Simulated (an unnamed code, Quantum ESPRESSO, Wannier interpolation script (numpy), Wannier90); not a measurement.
# free-standing triangular Pt monolayer, spacing 2.74 A: anomalous Hall and Nernst conductivities from Wannier functions, part 2 of 3

Wanted: a Wannier model of free-standing triangular Pt monolayer, spacing 2.74 A with spin–orbit coupling, checked against the run, and its Hall response.

Quantum ESPRESSO and Wannier90; PBE, plane waves, spinors with spin–orbit coupling; Wannier interpolation.

So far. Step 2 (Self-consistent run): The largest moment ends at 0.20 μB, far under the largest typed one.

**7. Check of the interpolation**

Level of this step: PBE plane-wave DFT on spinors with spin-orbit coupling, PseudoDojo norm-conserving fully relativistic potentials; Wannier interpolation (Wannier90).

Before any sum the model is held against the path.

Input file w.win:

```
(the same file with)
geninterp = true
```

On the command line:

```console
> OMP_NUM_THREADS=1 postw90.x w > geninterp.out
```

The log of the run:

```text
[excerpt: banners, tables of k-points and intermediate centres left out]
                                    SYSTEM
                                    ------
                              Lattice Vectors (Ang)
                    a_1     2.740000   0.000000   0.000000
                    a_2    -1.370000   2.372910   0.000000
                    a_3     0.000000   0.000000  14.000000
                   Unit Cell Volume:      91.02483  (Ang^3)
                        Reciprocal-Space Vectors (Ang^-1)
                    b_1     2.293133   1.323941  -0.000000
                    b_2     0.000000   2.647882   0.000000
                    b_3     0.000000  -0.000000   0.448799
 *----------------------------------------------------------------------------*
 |   Site       Fractional Coordinate          Cartesian Coordinate (Ang)     |
 +----------------------------------------------------------------------------+
 | pt   1   0.00000   0.00000   0.50000   |    0.00000   0.00000   7.00000    |
 *----------------------------------------------------------------------------*
 *-------------------------------- POSTW90 -----------------------------------*
 |  Number of Wannier Functions               :                18             |
 |  Number of electrons per state             :                 1             |
 |  Scissor shift applied to conduction bands :             0.000             |
 |  Number of valence bands                   :       not defined             |
 |  Fermi energy (eV)                         :             0.000             |
 |  Output verbosity (1=low, 5=high)          :                 1             |
 |  Timing Level (1=low, 5=high)              :                 1             |
 |  Optimisation (0=memory, 3=speed)          :                 3             |
[... cut ...]
 *----------------------------------------------------------------------------*
 *----------------------------------------------------------------------------*
 *------------------------Generic Band Interpolation--------------------------*
 |  Compute Properties at given k-points      :                 T             |
 |  Calculate band gradients                  :                 F             |
 |  Write data into a single file             :                 T             |
 *----------------------------------------------------------------------------*
 *---------------------------------- K-MESH ----------------------------------*
 +----------------------------------------------------------------------------+
 |                    Distance to Nearest-Neighbour Shells                    |
 |                    ------------------------------------                    |
 |          Shell             Distance (Ang^-1)          Multiplicity         |
 |          -----             -----------------          ------------         |
 +----------------------------------------------------------------------------+
 | The b-vectors are chosen automatically                                     |
 | The following shells are used:                       1,  2                 |
 +----------------------------------------------------------------------------+
 |                        Shell   # Nearest-Neighbours                        |
 |                        -----   --------------------                        |
 |                          1               6                                 |
 |                          2               2                                 |
 +----------------------------------------------------------------------------+
 | Completeness relation is fully satisfied [Eq. (B1), PRB 56, 12847 (1997)]  |
 +----------------------------------------------------------------------------+
 |                  b_k Vectors (Ang^-1) and Weights (Ang^2)                  |
 |                  ----------------------------------------                  |
 |            No.         b_k(x)      b_k(y)      b_k(z)        w_b           |
 |            ---        --------------------------------     --------        |
 +----------------------------------------------------------------------------+
 |                           b_k Directions (Ang^-1)                          |
 |                           -----------------------                          |
 |            No.           x           y           z                         |
 |            ---        --------------------------------                     |
 +----------------------------------------------------------------------------+
 Reading restart information from file w.chk :
 written on   at 20:06:13 ... done
 *---------------------------------------------------------------------------*
 |                      Generic Band Interpolation routines                  |
 *---------------------------------------------------------------------------*
 |                                All done.                                  |
 *---------------------------------------------------------------------------*
 All done: postw90 exiting
```

Wannier model against the run's bands. The electronic bands at the labelled points (eV, zero at the Fermi level; # counts the bands kept):

```tsv
point	#7	#8	#9	#10	#11	#12	#13	#14
Γ	-2.08	-2.08	-0.19	0.01	0.37	0.56	1.92	1.93
halfway	-1.29	-1.27	-0.99	-0.91	-0.11	0.05	7.47	7.50
M	-0.24	-0.17	1.05	1.16	2.47	2.50	6.73	6.82
halfway	-0.92	-0.88	-0.31	-0.31	5.07	5.13	6.48	6.57
K	-1.94	-1.79	-0.40	-0.37	6.31	6.39	8.56	8.62
halfway	-1.13	-1.12	-0.46	-0.35	0.08	0.14	8.32	8.35
Γ	-2.08	-2.08	-0.19	0.01	0.37	0.56	1.92	1.93
```

The same for DFT:

```tsv
point	#7	#8	#9	#10	#11	#12	#13	#14
Γ	-2.08	-2.08	-0.19	0.01	0.37	0.56	1.92	1.93
M	-0.24	-0.17	1.05	1.16	2.47	2.50	6.56	6.65
K	-1.94	-1.79	-0.40	-0.37	6.24	6.32	8.15	8.21
Γ	-2.08	-2.08	-0.19	0.01	0.37	0.56	1.92	1.93
```

Read from the output:

* miss along the path near the Fermi energy, r.m.s.: 0.0118 eV
* miss along the path near the Fermi energy, largest: 0.0458 eV

**8. Hall conductivity by postw90**

postw90 sums the same curvature point by point at zero temperature, here on a coarse mesh as a check of size and sign.

Input file w.win:

```
(the same file with)
berry = true
berry_task = ahc
berry_kmesh = 66 66 1
fermi_energy_min = -2.5049
fermi_energy_max = -0.5049
fermi_energy_step = 0.1
```

On the command line:

```console
> OMP_NUM_THREADS=1 mpirun -n 2 postw90.x w > ahc.out
```

The log of the run:

```text
[excerpt: banners, tables of k-points and intermediate centres left out]
                                    SYSTEM
                                    ------
                              Lattice Vectors (Ang)
                    a_1     2.740000   0.000000   0.000000
                    a_2    -1.370000   2.372910   0.000000
                    a_3     0.000000   0.000000  14.000000
                   Unit Cell Volume:      91.02483  (Ang^3)
                        Reciprocal-Space Vectors (Ang^-1)
                    b_1     2.293133   1.323941  -0.000000
                    b_2     0.000000   2.647882   0.000000
                    b_3     0.000000  -0.000000   0.448799
 *----------------------------------------------------------------------------*
 |   Site       Fractional Coordinate          Cartesian Coordinate (Ang)     |
 +----------------------------------------------------------------------------+
 | pt   1   0.00000   0.00000   0.50000   |    0.00000   0.00000   7.00000    |
 *----------------------------------------------------------------------------*
 *-------------------------------- POSTW90 -----------------------------------*
 |  Number of Wannier Functions               :                18             |
 |  Number of electrons per state             :                 1             |
 |  Scissor shift applied to conduction bands :             0.000             |
 |  Number of valence bands                   :       not defined             |
 |  Fermi energy     :      21 steps from   -2.505 to   -0.505 eV             |
 |  Output verbosity (1=low, 5=high)          :                 1             |
 |  Timing Level (1=low, 5=high)              :                 1             |
 |  Optimisation (0=memory, 3=speed)          :                 3             |
[... cut ...]
 ==========     0.0000     0.0000  -347.4996
 Fermi energy (ev):   -1.5049
  Points triggering refinement:    0( 0.00%)
 AHC (S/cm)       x          y          z
 ==========    -0.0000     0.0000  -293.5919
 Fermi energy (ev):   -1.4049
  Points triggering refinement:    0( 0.00%)
 AHC (S/cm)       x          y          z
 ==========     0.0000    -0.0000   -69.7426
 Fermi energy (ev):   -1.3049
  Points triggering refinement:    0( 0.00%)
 AHC (S/cm)       x          y          z
 ==========     0.0000     0.0000   -19.2667
 Fermi energy (ev):   -1.2049
  Points triggering refinement:    0( 0.00%)
 AHC (S/cm)       x          y          z
 ==========     0.0000     0.0000    44.1591
 Fermi energy (ev):   -1.1049
  Points triggering refinement:    0( 0.00%)
 AHC (S/cm)       x          y          z
 ==========     0.0000     0.0000   -49.5703
 Fermi energy (ev):   -1.0049
  Points triggering refinement:    0( 0.00%)
 AHC (S/cm)       x          y          z
 ==========     0.0000     0.0000   -49.1925
 Fermi energy (ev):   -0.9049
  Points triggering refinement:    6( 0.14%)
 AHC (S/cm)       x          y          z
 ==========     0.0000     0.0000   -92.7360
 Fermi energy (ev):   -0.8049
  Points triggering refinement:    0( 0.00%)
 AHC (S/cm)       x          y          z
 ==========     0.0000     0.0000   -43.1541
 Fermi energy (ev):   -0.7049
  Points triggering refinement:    6( 0.14%)
 AHC (S/cm)       x          y          z
 ==========     0.0000     0.0000    27.4275
 Fermi energy (ev):   -0.6049
  Points triggering refinement:    0( 0.00%)
 AHC (S/cm)       x          y          z
 ==========     0.0000     0.0000   -25.1608
 Fermi energy (ev):   -0.5049
  Points triggering refinement:    0( 0.00%)
 AHC (S/cm)       x          y          z
 ==========     0.0000     0.0000    39.1051
 All done: postw90 exiting
```

T = 0 K, mesh [66, 66, 1]. Table of anomalous Hall conductivity, xy by shift of the Fermi energy, zero at the Fermi energy typed for the model:

```tsv
shift of the Fermi energy (eV)	anomalous Hall conductivity, xy (e²/h)
-1.000	0.478
-0.900	0.305
-0.800	0.232
-0.700	0.236
-0.600	0.112
-0.500	0.544
-0.400	1.22
-0.300	0.497
-0.200	-0.295
-0.100	-1.26
0.000	-1.06
0.100	-0.252
0.200	-0.07
0.300	0.16
0.400	-0.179
0.500	-0.178
0.600	-0.335
0.700	-0.156
0.800	0.099
0.900	-0.091
1.000	0.141
```

The scan is centred on the Fermi energy typed for the model. At zero temperature and on this coarse mesh it is a rough check: at zero shift it gives -1.061 against -1.109 from the script's dense sum, whose Fermi energy is moved by -17 meV.

(Part 2 of 3 ends here.)

[Logs and program files are shortened in this print: banners, set-up blocks, solver, clock and traceback lines can be left out without a mark of their own.]

[Logs are printed without paths, hosts, clocks, repeated set-up lines and the standing remarks that a program may print on its own settings, such as how far it seeks lower states.]

[Hosts, paths, dates, database ids (printed as entryN), source tags and the programs' standing remarks are cut or masked in the printed files.]

[Where a cell is said to come from a database of computed structures, the database is the Materials Project.]

[Lattice constants of own cells that a recipe calls measured were typed without a cited source.]

[This study's Quantum ESPRESSO runs used version 7.5.]
